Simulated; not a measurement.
# Simulated STM of Au(100)-(3x1) missing row, part 2 of 3

What would an STM show on Au(100)-(3x1) missing row at several biases?

Plane-wave DFT, PBE, built-in PAW (the session's first sound run).

So far, work function, upper face (eV): step 2 (relaxing the slab) 4.98.

## (3) Images and spectra

This step: plane-wave DFT, PBE, built-in PAW; Tersoff-Hamann images.

In the Tersoff-Hamann model the current follows the density of the states between the Fermi level and the bias, at the tip's place. That density is a faint tail, so the mesh is dense, empty bands are added and converged tightly, and narrow windows give the spectrum.

The input, input.yaml:

```yaml
crystal:
  lattice:
    - [8.6549870017, 0.0, 0.0]
    - [0.0, 2.8849956672, 0.0]
    - [0.0, 0.0, 23.12]
  atoms:
    - { symbol: Au, position: [0.1666666667, 0.5, 0.3676470588] }
    - { symbol: Au, position: [0.5000000017, 0.5, 0.3676470588] }
    - { symbol: Au, position: [0.8333333317, 0.5, 0.3676470588] }
    - { symbol: Au, position: [1.7e-09, 0.0, 0.4558823529] }
    - { symbol: Au, position: [0.3333333317, 0.0, 0.4558823529] }
    - { symbol: Au, position: [0.6666666667, 0.0, 0.4558823529] }
    - { symbol: Au, position: [0.1666666667, 0.5, 0.5454026963] }
    - { symbol: Au, position: [0.507366701, 0.5, 0.5512812602] }
    - { symbol: Au, position: [0.8259666323, 0.5, 0.5512812602] }
    - { symbol: Au, position: [0.001095359, 0.0, 0.6351594964] }
    - { symbol: Au, position: [0.3322379744, 0.0, 0.6351594964] }
kpoints:
  mp_grid: { grid: [8, 20, 1] }
hamiltonian:
  xc: pbe
scf:
  occupations: { method: fermi_dirac, width: 0.05 }
  convergence: { dr2_threshold: 1.0e-09 }
  n_extra_bands: 23
efield:
  axis: 3
  dipole_correction: true
  ramp_position: 0.97
  ramp_width: 0.06
output:
  band_densities:
    - { e_range: [-0.3, 0] }
    - { e_range: [-1.0, 0] }
    - { e_range: [-2.0, 0] }
    - { e_range: [0, 0.3] }
    - { e_range: [0, 1.0] }
    - { e_range: [0, 2.0] }
    - { e_range: [-2.0, -1.8] }
    - { e_range: [-1.8, -1.6] }
    - { e_range: [-1.6, -1.4] }
    - { e_range: [-1.4, -1.2] }
    - { e_range: [-1.2, -1.0] }
    - { e_range: [-1.0, -0.8] }
    - { e_range: [-0.8, -0.6] }
    - { e_range: [-0.6, -0.4] }
    - { e_range: [-0.4, -0.2] }
    - { e_range: [-0.2, 0.0] }
    - { e_range: [0.0, 0.2] }
    - { e_range: [0.2, 0.4] }
    - { e_range: [0.4, 0.6] }
    - { e_range: [0.6, 0.8] }
    - { e_range: [0.8, 1.0] }
    - { e_range: [1.0, 1.2] }
    - { e_range: [1.2, 1.4] }
    - { e_range: [1.4, 1.6] }
    - { e_range: [1.6, 1.8] }
    - { e_range: [1.8, 2.0] }
  band_residual_tolerance: 0.0001
  dos: { projected: true, e_range: [-5, 4] }
  write_potential: true
  write_density: true
  volumetric_format: npy
```

On the command line:

```console
dft run input.yaml --threads 4 --pin off --max-ram 6144MiB --backend cpu --events-out ev --progress --plain --runs-dir out
```

Numbers of over 12 decimals in the logs are rounded to 6 here.

The program printed:

```text
[...]
Crystal: 11 atoms, lattice volume = 577.297 Å³
Basis set: ecut = 420 eV, 11301 PW (Γ)
Bands: 128, of which v1, the nominal top of the filled ones, is band 105 counted from 1 (104 counted from 0)
Symmetry: 4 space group operations
[...]
k-points: 55 of 160
[...]
SCF iter   1: F=—  HF=-144639.734314 eV  |F-HF|=—  |Δ(HF+E_count)|=         —  Δρ=2.36e-3  dr2=3.23e-1  ethr=1.77e-3  p=0.014 e·Å  D=4.30e-3 V/Å  ΔV_dip=-0.10 eV  dr2_dipole=4.30e-4  V_vac-E_F(+/−)=4.68/4.78 eV  ⟨swp⟩=7.0  Hψ=28978  notcnv=0  defer=415
[...]
SCF iter  10: F=-144639.730133 eV  HF=-144639.730133 eV  |F-HF|=6.98e-10  |Δ(HF+E_count)|=   3.87e-9  Δρ=1.67e-7  dr2=1.50e-10  ethr=1.00e-12  p=0.010 e·Å  D=3.07e-3 V/Å  ΔV_dip=-0.07 eV  dr2_dipole=1.09e-12  V_vac-E_F(+/−)=4.99/5.06 eV  ⟨swp⟩=22.4  Hψ=33878  notcnv=0
SCF 1 converged in 10 iterations: F = -144639.730133 eV  dr2 = 1.50e-10
[...]
SCF converged after 10 iterations
Free energy (F): -144639.730133 eV
[...]
Internal energy: -144639.702830 eV  (E = F + TS)
E sigma→0 (E₀):  -144639.716481 eV
Entropy (-TS):   -0.027303 eV (-2.482 meV/atom)
Fermi energy:    3.236355 eV
Dipole field:    D = 0.003066 V/Å  (p = 0.009781 e·Å, saw-weighted, corrected)
Work function:   Φ+ = 4.9896 eV   Φ− = 5.0605 eV
[...]
--- Band table (eV; the first three rows and the last of 55) ---
  k-point 0: bands = [... 101 lower, 1.4272, 1.4827, 1.5086, 1.5756, 1.6007, 2.8907, 3.1178, 3.8171, ... 19 higher]
  k-point 1: bands = [... 101 lower, 1.4341, 1.5017, 1.5177, 1.6315, 1.6542, 3.0084, 3.1999, 3.9326, ... 19 higher]
  k-point 2: bands = [... 101 lower, 1.4400, 1.4641, 1.5282, 1.7613, 1.9495, 3.3028, 3.4141, 4.2259, ... 19 higher]
  k-point 54: bands = [... 101 lower, 3.8128, 3.8271, 4.4075, 4.5826, 4.7096, 5.2486, 5.8043, 5.8683, ... 19 higher]
--- Band densities, each state counted as filled ---
  window                                       electrons  max residual (eV)  cut levels
  e_range: [-0.3, 0]                            0.937500             2.9e-6           0
  e_range: [-1, 0]                              3.075000             2.9e-6           0
  e_range: [-2, 0]                             16.237500             2.9e-6           0
  e_range: [0, 0.3]                             1.075000             2.6e-5           0
  e_range: [0, 1]                               3.637500             2.8e-5           0
  e_range: [0, 2]                               7.337500             2.8e-5           0
  e_range: [-2, -1.8]                           5.425000             2.3e-6           0
  e_range: [-1.8, -1.6]                         4.425000             1.9e-6           0
  e_range: [-1.6, -1.4]                         1.475000             1.8e-6           0
  e_range: [-1.4, -1.2]                         1.100000             2.2e-6           0
  e_range: [-1.2, -1]                           0.737500             2.3e-6           0
  e_range: [-1, -0.8]                           0.600000             9.5e-7           0
  e_range: [-0.8, -0.6]                         0.550000             2.3e-6           0
  e_range: [-0.6, -0.4]                         0.725000             2.4e-6           0
  e_range: [-0.4, -0.2]                         0.612500             2.6e-6           0
  e_range: [-0.2, 0]                            0.587500             2.9e-6           0
  e_range: [0, 0.2]                             0.725000             2.6e-5           0
  e_range: [0.2, 0.4]                           0.812500             2.6e-5           0
  e_range: [0.4, 0.6]                           0.687500             2.5e-5           0
  e_range: [0.6, 0.8]                           0.487500             2.2e-5           0
  e_range: [0.8, 1]                             0.925000             2.8e-5           0
  e_range: [1, 1.2]                             0.687500             2.3e-5           0
  e_range: [1.2, 1.4]                           0.687500             2.0e-5           0
  e_range: [1.4, 1.6]                           0.887500             2.5e-5           0
  e_range: [1.6, 1.8]                           0.712500             2.5e-5           0
  e_range: [1.8, 2]                             0.725000             2.3e-5           0
```

The job ended after 88 s (4 threads of AMD EPYC 9R14 (Zen 4), shared host; peak memory 4.4 GiB; 5.7 min of CPU time).

In the SCF lines HF is the Harris–Foulkes energy and dr2 the Hartree energy of the density residual, in eV; the loop may stop once dr2 is under the threshold and the program's other checks hold. Hψ counts applications of the Hamiltonian.

This step gave:

```
energy at zero smearing        : -144639.7165 eV
work function, upper face      : 4.990 eV
work function, lower face      : 5.061 eV
dipole along the normal        : 0.009781 e·Å
decay constant at -0.3 V       : 1.235 Å⁻¹
decay constant at -1 V         : 1.264 Å⁻¹
decay constant at -2 V         : 1.301 Å⁻¹
decay constant at +0.3 V       : 1.153 Å⁻¹
decay constant at +1 V         : 1.124 Å⁻¹
decay constant at +2 V         : 1.045 Å⁻¹
step between the vacuum levels : -0.07090 eV
```

Tip height over the top atom over a1 and a2. Constant current at the density 2.770e-04 e/Å^3, sample bias +1 V.

Ten even steps from '_' (1.88 Å) to '@' (3.23 Å):
```
@@@@@@@@@@@@@@@@@@@@@@@@@@%%%%##++==::..__..::==++##%%%%@@@@
@@@@@@@@@@@@@@@@@@@@@@@@@@%%%%##++==::..__..::==++##%%%%@@@@
@@@@@@@@@@@@@@@@@@@@@@@@@@%%%%##++==::..__..::==++##%%%%@@@@
@@@@@@@@@@@@@@@@@@@@@@@@@@%%##**++==::..__..::==++**##%%@@@@
@@@@@@@@@@@@@@@@@@@@@@@@@@%%##**++==::______::==++**##%%@@@@
@@@@@@@@@@@@@@@@@@@@@@@@@@%%##**++==::______::==++**##%%@@@@
@@@@@@@@@@@@@@@@@@@@@@@@@@%%##**++--::______::--++**##%%@@@@
@@@@@@@@@@@@@@@@@@@@@@@@%%%%##**++--::______::--++**##%%%%@@
@@@@@@@@@@@@@@@@@@@@@@@@%%%%##**++--::______::--++**##%%%%@@
@@@@@@@@@@@@@@@@@@@@@@@@%%%%##**++--::______::--++**##%%%%@@
@@@@@@@@@@@@@@@@@@@@@@@@%%%%##**++--::______::--++**##%%%%@@
@@@@@@@@@@@@@@@@@@@@@@@@%%%%##**++--::______::--++**##%%%%@@
@@@@@@@@@@@@@@@@@@@@@@@@@@%%##**++--::______::--++**##%%@@@@
@@@@@@@@@@@@@@@@@@@@@@@@@@%%##**++==::______::==++**##%%@@@@
@@@@@@@@@@@@@@@@@@@@@@@@@@%%##**++==::______::==++**##%%@@@@
@@@@@@@@@@@@@@@@@@@@@@@@@@%%##**++==::..__..::==++**##%%@@@@
@@@@@@@@@@@@@@@@@@@@@@@@@@%%%%##++==::..__..::==++##%%%%@@@@
@@@@@@@@@@@@@@@@@@@@@@@@@@%%%%##++==::..__..::==++##%%%%@@@@
@@@@@@@@@@@@@@@@@@@@@@@@@@%%%%##++==::..__..::==++##%%%%@@@@
@@@@@@@@@@@@@@@@@@@@@@@@@@%%%%##++==::..__..::==++##%%%%@@@@
```
Columns: a1 from 0 to 0.967; rows upwards: a2 from 0 to 0.95.

Tip height over the top atom over a1 and a2. Constant current at the density 7.657e-04 e/Å^3, sample bias +2 V.

Values in Å, 12 rows by 16 columns, each cell a mean:
```
3.23 3.20 3.16 3.17 3.21 3.22 3.18 3.04 2.79 2.41 2.00 2.04 2.47 2.83 3.06 3.19
3.22 3.19 3.15 3.16 3.20 3.21 3.17 3.03 2.78 2.40 1.98 2.03 2.46 2.82 3.05 3.18
3.20 3.18 3.14 3.14 3.18 3.20 3.15 3.02 2.76 2.38 1.96 2.01 2.44 2.80 3.04 3.16
3.19 3.16 3.12 3.12 3.16 3.18 3.14 3.00 2.74 2.35 1.94 1.99 2.42 2.78 3.02 3.15
3.17 3.15 3.11 3.11 3.15 3.17 3.12 2.99 2.73 2.34 1.92 1.97 2.40 2.77 3.00 3.13
3.17 3.14 3.10 3.10 3.14 3.16 3.12 2.98 2.72 2.33 1.92 1.96 2.39 2.76 3.00 3.13
3.17 3.14 3.10 3.11 3.15 3.17 3.12 2.98 2.72 2.33 1.92 1.97 2.39 2.76 3.00 3.13
3.18 3.15 3.11 3.12 3.16 3.18 3.13 2.99 2.73 2.35 1.93 1.98 2.41 2.78 3.01 3.14
3.20 3.17 3.13 3.13 3.17 3.19 3.15 3.01 2.75 2.37 1.95 2.00 2.43 2.79 3.03 3.16
3.21 3.19 3.15 3.15 3.19 3.21 3.16 3.03 2.77 2.39 1.98 2.03 2.45 2.81 3.05 3.17
3.22 3.20 3.16 3.16 3.20 3.22 3.17 3.04 2.79 2.40 1.99 2.04 2.46 2.83 3.06 3.19
3.23 3.20 3.16 3.17 3.21 3.23 3.18 3.05 2.79 2.41 2.00 2.05 2.47 2.83 3.06 3.19
```
Columns: a1 from 0 to 0.967; rows upwards: a2 from 0 to 0.95.

Tip height over the top atom over a1 and a2. Constant current at the density 1.133e-06 e/Å^3, sample bias -0.3 V.

Ten even steps from '_' (3.79 Å) to '@' (4.68 Å):
```
@@@@@@@@@@@@@@@@@@@@@@@@%%%%##**++--::______::--++**##%%%%@@
@@@@@@@@@@@@@@@@@@@@@@@@%%%%##**++--::______::--++**##%%%%@@
@@@@@@@@@@@@@@@@@@@@@@@@%%%%##**++--::______::--++**##%%%%@@
@@@@@@@@@@@@@@@@@@@@@@@@%%%%##**++--::______::--++**##%%%%@@
@@@@@@@@@@@@@@@@@@@@@@@@%%%%##**==--..______..--==**##%%%%@@
@@@@@@@@@@@@@@@@@@@@@@@@%%%%##**==--..______..--==**##%%%%@@
@@@@@@@@@@@@@@@@@@@@@@@@%%%%##**==--..______..--==**##%%%%@@
@@@@@@@@@@@@@@@@@@@@@@@@%%%%##**==--..______..--==**##%%%%@@
@@@@@@@@@@@@@@@@@@@@@@@@%%%%##**==--..______..--==**##%%%%@@
@@@@@@@@@@@@@@@@@@@@@@@@%%%%##**==--..______..--==**##%%%%@@
@@@@@@@@@@@@@@@@@@@@@@@@%%%%##**==--..______..--==**##%%%%@@
@@@@@@@@@@@@@@@@@@@@@@@@%%%%##**==--..______..--==**##%%%%@@
@@@@@@@@@@@@@@@@@@@@@@@@%%%%##**==--..______..--==**##%%%%@@
@@@@@@@@@@@@@@@@@@@@@@@@%%%%##**==--..______..--==**##%%%%@@
@@@@@@@@@@@@@@@@@@@@@@@@%%%%##**==--..______..--==**##%%%%@@
@@@@@@@@@@@@@@@@@@@@@@@@%%%%##**++--::______::--++**##%%%%@@
@@@@@@@@@@@@@@@@@@@@@@@@%%%%##**++--::______::--++**##%%%%@@
@@@@@@@@@@@@@@@@@@@@@@@@%%%%##**++--::______::--++**##%%%%@@
@@@@@@@@@@@@@@@@@@@@@@@@%%%%##**++--::______::--++**##%%%%@@
@@@@@@@@@@@@@@@@@@@@@@@@%%%%##**++--::______::--++**##%%%%@@
```
Columns: a1 from 0 to 0.967; rows upwards: a2 from 0 to 0.95.

Tip height over the top atom over a1 and a2. Constant current at the density 2.608e-06 e/Å^3, sample bias -1 V.

Ten even steps from '_' (3.82 Å) to '@' (4.67 Å):
```
@@@@@@@@@@@@@@@@@@@@@@@@@@%%##**++--::______::--++**##%%@@@@
@@@@@@@@@@@@@@@@@@@@@@@@%%%%##**++--::______::--++**##%%%%@@
@@@@@@@@@@@@@@@@@@@@@@@@%%%%##**++--::______::--++**##%%%%@@
@@@@@@@@@@@@@@@@@@@@@@@@%%%%##**++--::______::--++**##%%%%@@
@@@@@@@@@@@@@@@@@@@@@@@@%%%%##**++--::______::--++**##%%%%@@
@@@@@@@@@@@@@@@@@@@@@@@@%%%%##**++--..______..--++**##%%%%@@
@@@@@@@@@@@@@@@@@@@@@@@@%%%%##**==--..______..--==**##%%%%@@
@@@@@@@@@@@@@@@@@@@@@@@@%%%%##**==--..______..--==**##%%%%@@
@@@@@@@@@@@@@@@@@@@@@@@@%%%%##**==--..______..--==**##%%%%@@
@@@@@@@@@@@@@@@@@@@@@@@@%%%%##**==--..______..--==**##%%%%@@
@@@@@@@@@@@@@@@@@@@@@@@@%%%%##**==--..______..--==**##%%%%@@
@@@@@@@@@@@@@@@@@@@@@@@@%%%%##**==--..______..--==**##%%%%@@
@@@@@@@@@@@@@@@@@@@@@@@@%%%%##**==--..______..--==**##%%%%@@
@@@@@@@@@@@@@@@@@@@@@@@@%%%%##**++--..______..--++**##%%%%@@
@@@@@@@@@@@@@@@@@@@@@@@@%%%%##**++--::______::--++**##%%%%@@
@@@@@@@@@@@@@@@@@@@@@@@@%%%%##**++--::______::--++**##%%%%@@
@@@@@@@@@@@@@@@@@@@@@@@@%%%%##**++--::______::--++**##%%%%@@
@@@@@@@@@@@@@@@@@@@@@@@@%%%%##**++--::______::--++**##%%%%@@
@@@@@@@@@@@@@@@@@@@@@@@@@@%%##**++--::______::--++**##%%@@@@
@@@@@@@@@@@@@@@@@@@@@@@@@@%%##**++--::______::--++**##%%@@@@
```
Columns: a1 from 0 to 0.967; rows upwards: a2 from 0 to 0.95.

Density over a1 and a2. Constant height 4.5 Å over the top atom, sample bias +0.3 V.

Ten even steps from '0' (0.75 × 1e-6 e/Å³) to '9' (3.04 × 1e-6 e/Å³):
```
999999999998765321000001235678
999999999998765321000001235678
999999999998765321000001235678
999999999998765321000001235678
999999999998765321000001235678
999999999998765321000001235678
999999999998764321000001234678
999999999998764321000001234678
999999999998764321000001234678
999999999998764321000001234678
999999999998764321000001234678
999999999998764321000001234678
999999999998764321000001234678
999999999998765321000001235678
999999999998765321000001235678
999999999998765321000001235678
999999999998765321000001235678
999999999998765321000001235678
999999999998765321000001235678
999999999998765321000001235678
```
Columns: a1 from 0 to 0.967; rows upwards: a2 from 0 to 0.95.

The local density of states 4 A over the top atom by energy, zero at the Fermi level; values in e/(Å³ eV):

| energy (eV) | mean over the cell | over Au (atom 10) |
| --- | --- | --- |
| -1.90 | 4.9e-6 | 8.3e-6 |
| -1.70 | 9.4e-6 | 1.4e-5 |
| -1.50 | 5.0e-6 | 7.6e-6 |
| -1.30 | 7.7e-6 | 1.1e-5 |
| -1.10 | 7.2e-6 | 1.1e-5 |
| -0.90 | 5.2e-6 | 7.7e-6 |
| -0.70 | 5.8e-6 | 9.1e-6 |
| -0.50 | 1.2e-5 | 1.9e-5 |
| -0.30 | 1.1e-5 | 1.7e-5 |
| -0.10 | 1.2e-5 | 1.9e-5 |
| 0.10 | 2.3e-5 | 3.4e-5 |
| 0.30 | 3.0e-5 | 4.4e-5 |
| 0.50 | 3.9e-5 | 5.9e-5 |
| 0.70 | 2.8e-5 | 3.9e-5 |
| 0.90 | 3.1e-5 | 4.5e-5 |
| 1.10 | 4.3e-5 | 6.3e-5 |
| 1.30 | 4.0e-5 | 5.3e-5 |
| 1.50 | 8.6e-5 | 1.3e-4 |
| 1.70 | 1.0e-4 | 1.4e-4 |
| 1.90 | 6.4e-5 | 9.7e-5 |

States from 0 to 1 eV. The planar mean of the window's density by height over the top atom:

| height over the top atom (Å) | planar mean of the window's density (e/Å³) |
| --- | --- |
| 1.50 | 0.00568 |
| 1.75 | 0.00362 |
| 2.00 | 0.00223 |
| 2.25 | 0.00135 |
| 2.50 | 8.0e-4 |
| 2.75 | 4.7e-4 |
| 3.00 | 2.8e-4 |
| 3.25 | 1.6e-4 |
| 3.50 | 9.3e-5 |
| 3.75 | 5.3e-5 |
| 4.00 | 3.0e-5 |
| 4.25 | 1.7e-5 |
| 4.50 | 9.7e-6 |
| 4.75 | 5.5e-6 |
| 5.00 | 3.1e-6 |
| 5.25 | 1.8e-6 |
| 5.50 | 9.9e-7 |
| 5.75 | 5.6e-7 |
| 6.00 | 3.2e-7 |
| 6.25 | 1.8e-7 |
| 6.50 | 1.0e-7 |
| 6.75 | 5.6e-8 |

Projected DOS per atom over height of the atomic layer and energy from the Fermi level. Layers: Au3 Au3 Au3 Au2 from below.

Ten even steps from '0' (0.08 states/eV) to '9' (3.67 states/eV), each cell a mean:
```
0000
0000
0000
0000
0000
0000
0000
0000
0000
0000
0000
0000
0000
2223
6678
8559
7467
7447
7458
6666
5575
4554
```
Columns: height of the atomic layer (Å) from 8.5 to 14.7; rows upwards: energy from the Fermi level (eV) from -4.97 to 3.92.

Band density in the ca plane at fractional y = 0.500, with atoms of Au within 0.2 Å of it.

Values in units of 1e-2 Å⁻³, 12 rows by 16 columns, each cell a mean:
```
0.0 0.0 0.0 0.3 0.7 0.4 0.2 0.2 0.3 0.5 0.3 0.4 0.2 0.0 0.0 0.0
0.0 0.0 0.0 0.4 1.2 1.2 0.1 0.2 0.5 1.7 0.4 0.2 0.1 0.0 0.0 0.0
0.0 0.0 0.0 0.3 0.9 1.0 0.1 0.2 0.8 1.4 0.4 0.1 0.0 0.0 0.0 0.0
0.0 0.0 0.0 0.2 0.4 0.3 0.2 0.2 0.3 0.5 0.3 0.1 0.0 0.0 0.0 0.0
0.0 0.0 0.0 0.2 0.5 0.4 0.2 0.2 0.4 0.7 0.3 0.1 0.0 0.0 0.0 0.0
0.0 0.0 0.0 0.4 1.1 1.3 0.1 0.2 0.8 1.8 0.4 0.1 0.0 0.0 0.0 0.0
0.0 0.0 0.0 0.4 1.1 0.9 0.1 0.2 0.4 1.3 0.4 0.2 0.1 0.0 0.0 0.0
0.0 0.0 0.0 0.2 0.6 0.4 0.2 0.3 0.3 0.4 0.3 0.4 0.2 0.0 0.0 0.0
0.0 0.0 0.0 0.2 0.5 0.4 0.2 0.2 0.4 0.5 0.2 0.4 0.2 0.0 0.0 0.0
0.0 0.0 0.0 0.2 1.0 1.0 0.1 0.2 1.3 1.7 0.2 0.2 0.1 0.0 0.0 0.0
0.0 0.0 0.0 0.2 0.8 0.8 0.1 0.2 1.1 1.4 0.2 0.3 0.2 0.0 0.0 0.0
0.0 0.0 0.0 0.2 0.5 0.4 0.2 0.2 0.3 0.3 0.2 0.4 0.2 0.0 0.0 0.0
```
Columns run along c (16.0 Å, from fractional 0.16 to 0.85 of the cell), rows up along a (8.7 Å). Atoms in or near the plane, at fractional coordinates: Au at (0.37, 0.17), Au at (0.37, 0.50), Au at (0.37, 0.83), Au at (0.55, 0.17), Au at (0.55, 0.51), Au at (0.55, 0.83).

(Part 2 of 3 ends here.)

[Logs are printed without paths, hosts, clocks, repeated set-up lines and the standing remarks that a program may print on its own settings, such as how far it seeks lower states.]

[Hosts, paths, dates, database ids (printed as entryN), source tags and the programs' standing remarks are cut or masked in the printed files.]
